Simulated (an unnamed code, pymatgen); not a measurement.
# Powder indexing, worked

The list is the powder pattern of one crystalline phase, taken with Cu Kα (mean) X-rays, λ = 1.54184 Å. Its formula is MoBrN.

Calculated pattern (pymatgen): kinematic powder X-ray diffraction, neutral independent atoms without anomalous dispersion, Lorentz-polarisation factor of an unpolarised beam without monochromator, no thermal factor. In this Laue class inequivalent planes fall at the same angle; a line is named by one strong member, which may differ between radiations. Listed are lines of intensity 2 or more between 5° and 75°.

```tsv
2θ (°)	I
8.306	100.0
16.655	10.3
31.508	77.2
32.640	3.6
33.676	3.2
35.501	24.4
37.191	19.3
41.003	6.4
42.456	14.5
43.097	28.5
52.147	25.8
52.904	5.2
55.132	2.8
57.695	2.5
62.212	10.4
63.223	9.0
63.524	2.7
64.676	4.2
65.779	3.7
69.425	19.1
69.889	6.8
72.110	2.8
```

Find the lattice, the cell and the symmetry.

The lines index on hexagonal axes, where 1/d² = 4(h² + hk + k²)/(3a²) + l²/c². Least squares over the listed lines gives 4/(3a²) = 0.108350 and 1/c² = 0.000980 Å⁻².

| 2θ (°) | 1/d² obs | hkl | 1/d² calc |
| --- | --- | --- | --- |
| 8.306 | 0.00882 | 003 | 0.00882 |
| 16.655 | 0.03529 | 006 | 0.03529 |
| 31.508 | 0.12404 | 104 | 0.12404 |
| 32.640 | 0.13286 | 015 | 0.13286 |
| 33.676 | 0.14118 | 0 0 12 | 0.14118 |
| 35.501 | 0.15639 | 107 | 0.15639 |
| 37.191 | 0.17110 | 018 | 0.17110 |
| 41.003 | 0.20639 | 1 0 10 | 0.20639 |
| 42.456 | 0.22059 | 0 0 15 | 0.22059 |
| 43.097 | 0.22698 | 0 1 11 | 0.22698 |
| 52.147 | 0.32505 | 110 | 0.32505 |
| 52.904 | 0.33387 | 113 | 0.33387 |
| 55.132 | 0.36034 | 116 | 0.36034 |
| 57.695 | 0.39169 | 0 1 17 | 0.39169 |
| 62.212 | 0.44909 | 024 | 0.44909 |
| 63.223 | 0.46228 | 1 0 19 | 0.46228 |
| 63.524 | 0.46623 | 1 1 12 | 0.46623 |
| 64.676 | 0.48145 | 027 | 0.48144 |
| 65.779 | 0.49615 | 208 | 0.49615 |
| 69.425 | 0.54564 | 1 1 15 | 0.54564 |
| 69.889 | 0.55203 | 2 0 11 | 0.55203 |
| 72.110 | 0.58286 | 1 0 22 | 0.58287 |

Cell: a = 3.5080 Å, c = 31.9371 Å; volume 340.4 Å³.

All indices obey -h+k+l=3n, so the lattice is rhombohedrally centred (R). The space group sets no further condition on zones or rows. Absences alone leave R3, R-3, R32, R3m and R-3m; intensities must choose among them.

In the model, 6 formula units of MoBrN fill the cell, 18.9 Å³ a site, density 5.56 g/cm³.

Structure used (MoBrN, R-3m (no. 166)):

```
site  atom    x    y       z
  6c    Mo  1/3  2/3  0.7960
  6c    Br  2/3  1/3  0.7354
  6c     N  1/3  2/3  0.8602
```

The structure is made up (other elements in a known structure type) and was relaxed with DFT (PBE) in that symmetry; it need not be stable.

What the underlying runs cost (MoBrN), all on 4 threads of Arm Neoverse V2, shared host:

| program | run | level | atoms | k-mesh | cutoff | wall time |
| --- | --- | --- | --- | --- | --- | --- |
| pymatgen | X-ray powder pattern | – | – | – | – | 1.3 s |
| unnamed code | cell relaxation | PBE | 6 | 8×8×8 | 420 eV | 37 s |

[Logs are printed without paths, hosts, clocks, repeated set-up lines and the standing remarks that a program may print on its own settings, such as how far it seeks lower states.]

[A formula made up here can match a known compound.]
